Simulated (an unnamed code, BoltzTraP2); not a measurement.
# Band extrema and thermoelectric coefficients of K3SeCl (invented, antiperovskite type)

Wanted: the gap, valleys, effective masses and constant-relaxation-time transport of K3SeCl (invented, antiperovskite type).

Method: DFT PBE, scalar-relativistic, plane waves, PAW, in the unnamed code.

### Step 1. Starting point

Symmetry: Pm-3m, No. 221, cubic system. Conventional cell: a = 6.720 Å, b = 6.720 Å, c = 6.720 Å, α = 90.00°, β = 90.00°, γ = 90.00°. Nearest to Cl lie 12 K at 4.75 Å. Nearest to Se lie 6 K at 3.36 Å. K has 2 Se at 3.36 Å nearest. Farther neighbours and most contacts between anions are not listed.

### Step 2. A first look on a coarse mesh

A cheap first run: it tells metal from semiconductor and sets the mesh and the occupations of what follows.

input.yaml

```yaml
crystal:
  lattice:
    - [6.72, 0.0, 0.0]
    - [0.0, 6.72, 0.0]
    - [0.0, 0.0, 6.72]
  atoms:
    - { symbol: Cl, position: [0.0, 0.0, 0.0] }
    - { symbol: Se, position: [0.5, 0.5, 0.5] }
    - { symbol: K, position: [0.5, 0.5, 0.0] }
    - { symbol: K, position: [0.5, 0.0, 0.5] }
    - { symbol: K, position: [0.0, 0.5, 0.5] }
kpoints:
  mp_grid: { grid: [4, 4, 4] }
hamiltonian:
  xc: pbe
scf:
  occupations: { method: gaussian, width: 0.1 }
output:
  forces: true
  stress: true
  eigenvalues: true
```

On the command line:

```
$ dft run input.yaml --threads 4 --pin off --max-ram 9216MiB --backend cpu --events-out ev --progress --plain --runs-dir out
```

Numbers of over 12 decimals in the logs are rounded to 6 here.

The program printed:

```text
Engine: dft, x86_64-unknown-linux-gnu
Pseudopotentials: kind: paw
Pseudopotential: Cl, paw, valence charge 7, recommended cutoff 420 eV (normal), Cl.paw
Pseudopotential: Se, paw, valence charge 16, recommended cutoff 420 eV (normal), Se.paw
Pseudopotential: K, paw, valence charge 9, recommended cutoff 420 eV (normal), K.paw
Functional definition: PBE
  parameter kappa = 0.804
  parameter beta = 0.066725
  exchange = pbe_x(kappa = kappa, mu = beta*pi^2/3)
  correlation = pbe_c(beta = beta)
Crystal: 5 atoms, lattice volume = 303.464 Å³
Basis set: ecut = 420 eV, 6031 PW (Γ), exchange–correlation on 90×90×90 points (8 copies of the dense FFT grid, shifted against one another)
Bands: 30, of which v1, the nominal top of the filled ones, is band 25 counted from 1 (24 counted from 0)
Symmetry: 48 space group operations
Space group: Pm-3m (ITA 221), of the structure as read, at distance tolerance 6.7e-5 Å
k-points: 10 of 64
Non-local potential: Cl, projectors of the file, l = 0: 2, l = 1: 2, l = 2: 2
Non-local potential: Se, projectors of the file, l = 0: 2, l = 1: 2, l = 2: 3, l = 3: 1
Non-local potential: K, projectors of the file, l = 0: 3, l = 1: 2, l = 2: 2
PAW form: soft (Blöchl's): semilocal exchange-correlation on the pseudo side does not see the compensation charge
PAW one-centre angular grid: Cl, 110 points (default); XC on 64 Gauss nodes
PAW one-centre angular grid: Se, 590 points (default); XC on 64 Gauss nodes
PAW one-centre angular grid: K, 110 points (default); XC on 64 Gauss nodes
Initial density: superposition of atomic densities (neutral atoms: chi_scale 0, normalization atom), corrected by the library's trained network
Initial wavefunctions: pseudopotential atomic-orbital guess
Functional: x = pbe(κ = 0.804, μ = 0.219515), c = pbe(β = 0.066725)
SCF iter   1: F=—  HF=-11167.645837 eV  |F-HF|=—  |Δ(HF+E_count)|=         —  Δρ=1.40e-3  dr2=1.92e-2  ethr=1.77e-3  ⟨swp⟩=6.4  Hψ=1416  notcnv=0
preconditioner: auto → Resta (q_TF=auto, 2.020 Å⁻¹)  ε∞=1.9  [insulator: Δε(μ)=1.842 eV  Ē_g=12.892 eV  σ=0.100 eV  W_gap=1.00  n_scr=32 (ndim 8)  ℏωp=12.4 eV  f_vac=0.400  D(μ)=0.00/eV (n_scr^D=0)  ε∞_Penn≈1.9]
SCF iter   2: F=—  HF=-11167.639029 eV  |F-HF|=—  |Δ(HF+E_count)|=   6.81e-3  Δρ=4.81e-4  dr2=1.05e-3  ethr=3.84e-5  ⟨swp⟩=2.0  Hψ=478  notcnv=0
SCF iter   3: F=—  HF=-11167.638694 eV  |F-HF|=—  |Δ(HF+E_count)|=   3.34e-4  Δρ=2.19e-4  dr2=3.52e-4  ethr=2.10e-6  ⟨swp⟩=2.0  Hψ=541  notcnv=0  defer=3
SCF iter   4: F=—  HF=-11167.638829 eV  |F-HF|=—  |Δ(HF+E_count)|=   1.35e-4  Δρ=7.11e-5  dr2=3.86e-5  ethr=7.04e-7  ⟨swp⟩=2.0  Hψ=353  notcnv=0  defer=3
SCF iter   5: F=—  HF=-11167.638956 eV  |F-HF|=—  |Δ(HF+E_count)|=   1.26e-4  Δρ=2.73e-5  dr2=3.59e-6  ethr=7.72e-8  ⟨swp⟩=2.1  Hψ=538  notcnv=0  defer=3
SCF iter   6: F=—  HF=-11167.638958 eV  |F-HF|=—  |Δ(HF+E_count)|=   2.71e-6  Δρ=1.02e-5  dr2=4.01e-7  ethr=7.19e-9  ⟨swp⟩=2.0  Hψ=360  notcnv=0  defer=3
SCF iter   7: F=-11167.638959 eV  HF=-11167.638959 eV  |F-HF|=5.02e-9  |Δ(HF+E_count)|=   7.14e-7  Δρ=1.23e-6  dr2=4.67e-9  ethr=2.00e-10  ⟨swp⟩=9.8  Hψ=1417  notcnv=0
SCF 1 converged in 7 iterations: F = -11167.638959 eV  dr2 = 4.67e-9
  greatest PAW one-centre occupation: 1.000 electrons in one spin orbital (limit 2), on the Se atom at site 1 (counted from 0), in its partial waves of l = 2
SCF converged after 7 iterations
Free energy (F): -11167.638959 eV
Harris-Foulkes:  -11167.638959 eV  (|F-HF|=5.02e-9)
Internal energy: -11167.638959 eV  (E = F + TS)
E sigma→0 (E₀):  -11167.638959 eV
Fermi energy:    0.865401 eV
--- Per-component energies (eV) ---
  E_band       = -931.241392
  E_kinetic    = 1036.895074
  E_local      = -6452.746113  (includes V_loc(G=0)·N_el)
  E_nonlocal   = -529.937206
  E_hartree    = 2795.899526
  E_xc         = -615.481031
  E_vxc        = -712.899006  (∫ρ·V_xc dr)
  E_paw        = -4915.911912  (= ΣΔE_a)
  E_vpaw       = 135.649530  (= ΣTr[D̂ρ^β])
  E_aug_tail   = -0.000521  (compensation charges beyond the density's cutoff)
  E_ewald      = -2486.356776
  E_smearing   = -0.000000  (= −TS)
  E_closure    = -0.000000  (closes the sum)
  Σ components = -11167.638959   (vs F -11167.638959, Δ=0.00e0)
--- Forces (eV/Å), atoms counted from 1 ---
  atom   1  Cl    -0.00000000    -0.00000000    -0.00000000
  atom   2  Se     0.00000000    -0.00000000     0.00000000
  atom   3  K      0.00000000     0.00000000     0.00000000
  atom   4  K     -0.00000000    -0.00000000     0.00000000
  atom   5  K      0.00000000    -0.00000000     0.00000000
  max |Σ_I F_I| component: 6.94e-29 eV/Å
--- Stress (GPa, compression-positive) ---
       -1.540523       0.000000       0.000000
        0.000000      -1.540523       0.000000
        0.000000       0.000000      -1.540523
  P = ⅓ Tr σ = -1.5405 GPa (-15.405 kbar)
--- Band table (eV; the first three rows and the last of 10) ---
  k-point 0: bands = [... 21 lower, -1.0083, 0.0021, 0.0021, 0.0021, 1.7214, 3.9757, 3.9757, 4.8431, ... 1 higher]
  k-point 1: bands = [... 21 lower, -1.0048, -0.2419, -0.0161, -0.0161, 2.1011, 3.8068, 4.2254, 4.8601, ... 1 higher]
  k-point 2: bands = [... 21 lower, -1.0012, -0.4456, -0.0342, -0.0342, 2.8108, 3.0918, 4.7617, 4.8745, ... 1 higher]
  k-point 9: bands = [... 21 lower, -1.0396, -0.4605, -0.4605, -0.4605, 4.2939, 4.2939, 4.2939, 4.4144, ... 1 higher]
```

Wall time 1.1 s (4 threads of Intel Xeon Platinum 8488C (Sapphire Rapids), shared host); peak memory 0.66 GiB.

This step gave:

| Quantity | Value |
| --- | --- |
| free energy | -11167.6390 eV |
| pressure | -1.541 GPa |
| energy per atom | -2233.5278 eV |
| volume per atom | 60.69 Å³ |
| VBM k | 0, 0, 0 |
| CBM k | 0, 0, 0 |
| gap on the ground-state mesh | 1.719 eV |
| direct gap on the ground-state mesh | 1.719 eV |

The cell starts stretched (-1.5 GPa), and the mesh shows a gap of 1.72 eV.

### Step 3. Relaxing the structure, k-mesh 4×4×4

Gaps and masses hang on the geometry, which is therefore relaxed at this level first.

input.yaml, the sections that differ from step 2:

```yaml
scf:
  occupations: { method: gaussian, width: 0.02 }
output:
  forces: true
  stress: true
  eigenvalues: true
  write_density: true
  write_potential: true
  elf: true
  volumetric_format: npy
relax:
  adjacent_minimum: "off"
  f_tol: 0.005
  max_steps: 80
  cell: { stress_tol: 0.05 }
# crystal, kpoints, hamiltonian: as in step 2
```

The program printed:

```text
[...]
Crystal: 5 atoms, lattice volume = 303.464 Å³
Basis set: ecut = 420 eV, 6031 PW (Γ), exchange–correlation on 90×90×90 points (8 copies of the dense FFT grid, shifted against one another)
Bands: 30, of which v1, the nominal top of the filled ones, is band 25 counted from 1 (24 counted from 0)
Symmetry: 48 space group operations
[...]
k-points: 10 of 64
[...]
SCF iter   1: F=—  HF=-11167.645810 eV  |F-HF|=—  |Δ(HF+E_count)|=         —  Δρ=1.40e-3  dr2=1.92e-2  ethr=1.77e-3  ⟨swp⟩=7.6  Hψ=1467  notcnv=0
[...]
SCF iter   7: F=-11167.638959 eV  HF=-11167.638959 eV  |F-HF|=4.92e-9  |Δ(HF+E_count)|=   7.12e-7  Δρ=1.23e-6  dr2=4.69e-9  ethr=2.00e-10  ⟨swp⟩=14.0  Hψ=2141  notcnv=0
SCF 1 converged in 7 iterations: F = -11167.638959 eV  dr2 = 4.69e-9
[...]
relax step   1: F+E_penalty+E_count = -11167.63895903 eV  Δ(F+E_penalty+E_count) = +0.000e0 eV  max|allowed force component| = 2.513e-29 eV/Å  Δτ_max = 0.0000 Å  P = -1.541 GPa  Ω = 303.464 Å³  (7 SCF iters, dr2 threshold 1.00e-7 eV, accepted)
Crystal: 5 atoms, lattice volume = 289.401 Å³
Basis set: ecut = 420 eV, 5695 PW (Γ), exchange–correlation on 90×90×90 points (8 copies of the dense FFT grid, shifted against one another)
[...]
iter 1 solved again at ethr=3.35e-5 eV; its pass at ethr=3.10e-3 eV (dr2=1.67e-2 eV) is discarded
[...]
SCF iter   6: F=-11167.767555 eV  HF=-11167.767555 eV  |F-HF|=9.06e-8  |Δ(HF+E_count)|=   3.13e-6  Δρ=3.99e-6  dr2=9.38e-8  ethr=1.00e-9  ⟨swp⟩=11.7  Hψ=2238  notcnv=0
SCF 2 converged in 6 iterations: F = -11167.767555 eV  dr2 = 9.38e-8
relax step   2: F+E_penalty+E_count = -11167.76755477 eV  Δ(F+E_penalty+E_count) = -1.286e-1 eV  max|allowed force component| = 5.009e-30 eV/Å  Δτ_max = 0.0000 Å  P = -1.378 GPa  Ω = 289.401 Å³  energy of the carried Pulay correction = +9.459e-5 eV  (6 SCF iters, dr2 threshold 5.00e-7 eV, accepted)
Crystal: 5 atoms, lattice volume = 248.496 Å³
Basis set: ecut = 420 eV, 4945 PW (Γ), exchange–correlation on 90×90×90 points (8 copies of the dense FFT grid, shifted against one another)
[...]
SCF iter   7: F=-11168.019032 eV  HF=-11168.019031 eV  |F-HF|=8.40e-7  |Δ(HF+E_count)|=   1.80e-6  Δρ=8.10e-6  dr2=1.91e-7  ethr=1.00e-9  ⟨swp⟩=11.6  Hψ=2266  notcnv=0
SCF 3 converged in 7 iterations: F = -11168.019032 eV  dr2 = 1.91e-7
relax step   3: F+E_penalty+E_count = -11168.01903174 eV  Δ(F+E_penalty+E_count) = -2.515e-1 eV  max|allowed force component| = 1.033e-29 eV/Å  Δτ_max = 0.0000 Å  P = -0.446 GPa  Ω = 248.496 Å³  energy of the carried Pulay correction = +3.972e-4 eV  (7 SCF iters, dr2 threshold 5.00e-7 eV, accepted)
[...]
relax step   4: F+E_penalty+E_count = -11168.03245783 eV  Δ(F+E_penalty+E_count) = -1.343e-2 eV  max|allowed force component| = 1.033e-29 eV/Å  Δτ_max = 0.0000 Å  P = +0.214 GPa  Ω = 232.801 Å³  energy of the carried Pulay correction = +5.256e-4 eV  (7 SCF iters, dr2 threshold 4.97e-7 eV, accepted)
[...]
relax step   5: F+E_penalty+E_count = -11168.03534278 eV  Δ(F+E_penalty+E_count) = -2.885e-3 eV  max|allowed force component| = 1.668e-29 eV/Å  Δτ_max = 0.0000 Å  P = -0.017 GPa  Ω = 237.664 Å³  energy of the carried Pulay correction = +4.851e-4 eV  (6 SCF iters, dr2 threshold 1.14e-7 eV, accepted)
[...]
SCF iter   6: F=-11168.034897 eV  HF=-11168.034897 eV  |F-HF|=2.00e-11  |Δ(HF+E_count)|=  8.20e-10  Δρ=9.66e-8  dr2=3.17e-11  ethr=1.00e-12  ⟨swp⟩=6.0  Hψ=1210  notcnv=0
SCF 6 converged in 6 iterations: F = -11168.034897 eV  dr2 = 3.17e-11
relax step   6: F+E_penalty+E_count = -11168.03489718 eV  Δ(F+E_penalty+E_count) = +4.456e-4 eV  max|allowed force component| = 6.391e-29 eV/Å  Δτ_max = 0.0000 Å  P = -0.017 GPa  Ω = 237.664 Å³  stress off target by 1.71e-2 GPa  SCF on the basis re-selected at this cell (its energy is not comparable with the rows above)  (6 SCF iters)
basis re-selected at this cell: Δ(F+E_penalty+E_count) = +4.456e-4 eV, ΔP = -0.001 GPa vs the last step (what re-selecting the basis moved, of the pressure what is left beyond the Pulay correction that the steps carried, after the strain that the cell walked since its last selection, with what the two solves' SCF thresholds leave and, on support functions, any second-order correction that the steps lacked; it is no m [...]
SCF converged after 6 iterations
Free energy (F): -11168.034897 eV
[...]
Internal energy: -11168.034897 eV  (E = F + TS)
E sigma→0 (E₀):  -11168.034897 eV
Fermi energy:    2.057906 eV
[...]
--- Stress (GPa, compression-positive) ---
       -0.017128      -0.000000       0.000000
       -0.000000      -0.017128      -0.000000
        0.000000      -0.000000      -0.017128
  P = ⅓ Tr σ = -0.0171 GPa (-0.171 kbar)
--- Band table (eV; the first three rows and the last of 10) ---
  k-point 0: bands = [... 21 lower, -0.3088, 1.1433, 1.1433, 1.1433, 2.9722, 5.2862, 5.2862, 5.9881, ... 1 higher]
  k-point 1: bands = [... 21 lower, -0.3063, 0.7612, 1.1063, 1.1063, 3.4414, 5.2501, 5.5714, 6.1101, ... 1 higher]
  k-point 2: bands = [... 21 lower, -0.3037, 0.4451, 1.0702, 1.0702, 4.4167, 4.4326, 6.0701, 6.2713, ... 1 higher]
  k-point 9: bands = [... 21 lower, -0.3599, 0.3837, 0.3837, 0.3837, 5.8275, 5.8982, 5.8982, 5.8982, ... 1 higher]
--- Relaxed structure (5 steps of the walk, 5 accepted, 1 SCFs on fresh bases) ---
  F+E_penalty+E_count = -11168.03489718 eV   max|allowed force component| = 6.391e-29 eV/Å   (the final SCF, on the basis selected at the relaxed cell)
  cell:  # Å, volume = 237.6635 Å³
    - [6.194233, 0, 0]
    - [0, 6.194233, 0]
    - [0, 0, 6.194233]
  atoms:
    - { symbol: Cl, position: [0, 0, 0] }
    - { symbol: Se, position: [0.500000, 0.500000, 0.500000] }
    - { symbol: K, position: [0.500000, 0.500000, 0] }
    - { symbol: K, position: [0.500000, 0, 0.500000] }
    - { symbol: K, position: [0, 0.500000, 0.500000] }
```

Elapsed: 7.1 s, on 4 threads; peak memory 0.71 GiB; 26 s of CPU time.

Step by step:

| step | energy less that of the first step (eV) | largest force component (eV/Å) | pressure (GPa) | volume (Å³) |
| --- | --- | --- | --- | --- |
| 1 | 0.0000 | 0.0000 | -1.54 | 303.46 |
| 2 | -0.1286 | 0.0000 | -1.38 | 289.40 |
| 3 | -0.3801 | 0.0000 | -0.45 | 248.50 |
| 4 | -0.3935 | 0.0000 | 0.21 | 232.80 |
| 5 | -0.3964 | 0.0000 | -0.02 | 237.66 |
| 6* | -0.3959 | 0.0000 | -0.02 | 237.66 |

Relaxation steps marked * repeat the geometry before them on a plane-wave basis chosen anew for their cell, so energy and pressure can jump there.

Forces are held to the 48 operations that the run works with; a distortion that breaks them can't arise in this run.

| conventional cell, symmetrised | before | after | change |
| --- | --- | --- | --- |
| a (Å) | 6.720 | 6.194 | -7.8 % |
| b (Å) | 6.720 | 6.194 | -7.8 % |
| c (Å) | 6.720 | 6.194 | -7.8 % |
| volume (Å³/atom) | 60.69 | 47.53 | -21.7 % |

The relaxed structure:

```xyz
5
Lattice="6.1942 0.0000 0.0000 0.0000 6.1942 0.0000 0.0000 0.0000 6.1942" Properties=species:S:1:pos:R:3 pbc="T T T"
Cl    0.0000    0.0000    0.0000
Se    3.0971    3.0971    3.0971
K     3.0971    3.0971    0.0000
K     3.0971    0.0000    3.0971
K     0.0000    3.0971    3.0971
```

Numbers from this step:

* free energy: -11168.0349 eV
* pressure: -0.01713 GPa
* energy per atom: -2233.6070 eV
* volume per atom: 47.53 Å³
* gap on the ground-state mesh: 1.829 eV
* direct gap on the ground-state mesh: 1.829 eV

ELF in the ac plane at fractional y = 0.500, with atoms of Se and K within 0.2 Å of it. It is the smooth field of the valence electrons, not physical close to the nuclei.

Ten even steps from '_' (0.00) to '@' (0.87), each cell a mean:
```
__________++@@@@%%@@@@%%::________
__________::**@@@@@@%%==__________
____________..==++++--..__________
________..................________
--..____::++************==..____::
%%**::__--##%%@@@@@@@@%%**....==%%
@@@@**..::%%@@%%%%%%@@@@**..--%%@@
%%@@%%::::%%@@##--==%%@@**..++@@@@
##@@%%::::%%@@**::--%%@@**..++@@%%
@@@@##..::%%@@%%**##%%@@**..==@@@@
@@%%==__--%%@@@@@@@@@@%%**....**@@
**==..__--##%%%%%%%%%%##++..__::++
..______..----::::::::--::..______
______________..::::..____________
__________..==##%%%%**::__________
__________==%%@@@@@@@@**..________
________..**@@@@##%%@@%%--________
```
Columns run along a (6.2 Å), rows up along c (6.2 Å). Atoms in or near the plane, at fractional coordinates: Se at (0.50, 0.50), K at (0.50, 0.00), K at (0.00, 0.50).

Electrostatic potential energy in the ac plane at fractional y = 0.500, with atoms of Se and K within 0.2 Å of it. With pseudopotentials it is smooth inside the atoms' cores, unlike the true potential.

Values in eV, 9 rows by 16 columns, each cell a mean:
```
  5   5   4   4   2  -2 -17 -33 -37 -27  -8   1   3   4   5   5
  4   4   4   4   4   3   1  -2  -3   0   2   4   4   4   4   4
 -1   1   3   4   5   5   4   2   1   3   5   5   5   3   2   0
-31 -20  -4   2   4   2  -9 -12 -11 -12  -4   4   4   0 -11 -27
-44 -37 -11   1   4  -3 -14  -7  -4 -11 -11   2   3  -3 -24 -43
-20 -11  -1   3   5   3  -4 -10 -11  -8   0   5   4   1  -6 -16
  2   2   3   4   5   5   4   3   3   4   5   5   5   4   3   2
  4   4   4   4   3   2  -2  -9 -11  -6   0   3   4   4   4   4
  5   5   4   4   2  -3 -22 -40 -42 -34 -11   0   3   4   5   5
```
Columns run along a (6.2 Å; values clipped at the 3rd and 97th percentile), rows up along c (6.2 Å). Atoms in or near the plane, at fractional coordinates: Se at (0.50, 0.50), K at (0.50, 0.00), K at (0.00, 0.50).

Valence density in the ac plane at fractional y = 0.500, with atoms of Se and K within 0.2 Å of it. It is the smooth field of the valence electrons, not physical close to the nuclei.

Ten steps, logarithmic in the rise over the least value, from '_' (0 e/Å³) to '@' (27 e/Å³), each cell a mean:
```
____________--++++++==..__________
____________..--====::..__________
______________..::....____________
__________________________________
______________......______________
::..________..::::::....______....
==--::____..::--++==--..____..::==
++++--..__..--**@@%%==::..__..==++
**++--..__..--##@@@@++::..__::==++
++==::____..::++##**--::..__..--++
--::..____....::----::..______..--
____________..........____________
__________________________________
________________....______________
____________..::----::____________
____________::==++++--..__________
____________--++**++==::__________
```
Columns run along a (6.2 Å), rows up along c (6.2 Å). Atoms in or near the plane, at fractional coordinates: Se at (0.50, 0.50), K at (0.50, 0.00), K at (0.00, 0.50).

### Step 4. Relaxing the structure, k-mesh 6×6×6

This relaxation starts from the cell in which the run before ended, with a plane-wave basis chosen for that cell.

input.yaml, the sections that differ from step 3:

```yaml
crystal:
  lattice:
    - [6.1942326876, 0.0, 0.0]
    - [0.0, 6.1942326876, 0.0]
    - [0.0, 0.0, 6.1942326876]
  atoms:
    - { symbol: Cl, position: [0.0, 0.0, 0.0] }
    - { symbol: Se, position: [0.5, 0.5, 0.5] }
    - { symbol: K, position: [0.5, 0.5, 0.0] }
    - { symbol: K, position: [0.5, 0.0, 0.5] }
    - { symbol: K, position: [0.0, 0.5, 0.5] }
kpoints:
  mp_grid: { grid: [6, 6, 6] }
output:
  forces: true
  stress: true
  eigenvalues: true
# hamiltonian, scf, relax: as in step 3
```

The program printed:

```text
[...]
Crystal: 5 atoms, lattice volume = 237.664 Å³
Basis set: ecut = 420 eV, 4697 PW (Γ), exchange–correlation on 90×90×90 points (8 copies of the dense FFT grid, shifted against one another)
Bands: 30, of which v1, the nominal top of the filled ones, is band 25 counted from 1 (24 counted from 0)
Symmetry: 48 space group operations
[...]
k-points: 20 of 216
[...]
--- Relaxed structure (1 steps of the walk, 1 accepted, 1 SCFs on fresh bases) ---
[...]
cell:  # Å, volume = 237.6635 Å³
    - [6.1942326876, 0.0, 0.0]
    - [0.0, 6.1942326876, 0.0]
    - [0.0, 0.0, 6.1942326876]
  atoms:
    - { symbol: Cl, position: [0.0, 0.0, 0.0] }
    - { symbol: Se, position: [0.5, 0.5, 0.5] }
    - { symbol: K, position: [0.5, 0.5, 0.0] }
    - { symbol: K, position: [0.5, 0.0, 0.5] }
    - { symbol: K, position: [0.0, 0.5, 0.5] }
[key lines of the parts left out:]
SCF converged after 5 iterations
Free energy (F): -11168.035455 eV
Fermi energy:    2.057394 eV
P = ⅓ Tr σ = -0.0184 GPa (-0.184 kbar)
```

Wall time 3.1 s (4 threads); peak memory 0.68 GiB; 11 s of CPU time.

Little changed from the start: no atom moved by 0.005 Å and no cell edge by 0.1 %.

This step gave:

| Quantity | Value |
| --- | --- |
| free energy | -11168.0355 eV |
| pressure | -0.01837 GPa |
| energy per atom | -2233.6071 eV |
| gap on the ground-state mesh | 1.830 eV |
| direct gap on the ground-state mesh | 1.830 eV |

The value for the gap on the ground-state mesh stays at 1.83 eV, as in step 3 (changed since: k-mesh 6×6×6).

[end of part 1 of 3]

[Launcher and loader lines and one remark on files are left out of these logs.]

[Logs are printed without paths, hosts, clocks, repeated set-up lines and the standing remarks that a program may print on its own settings, such as how far it seeks lower states.]

[Hosts, paths, dates, database ids (printed as entryN), source tags and the programs' standing remarks are cut or masked in the printed files.]
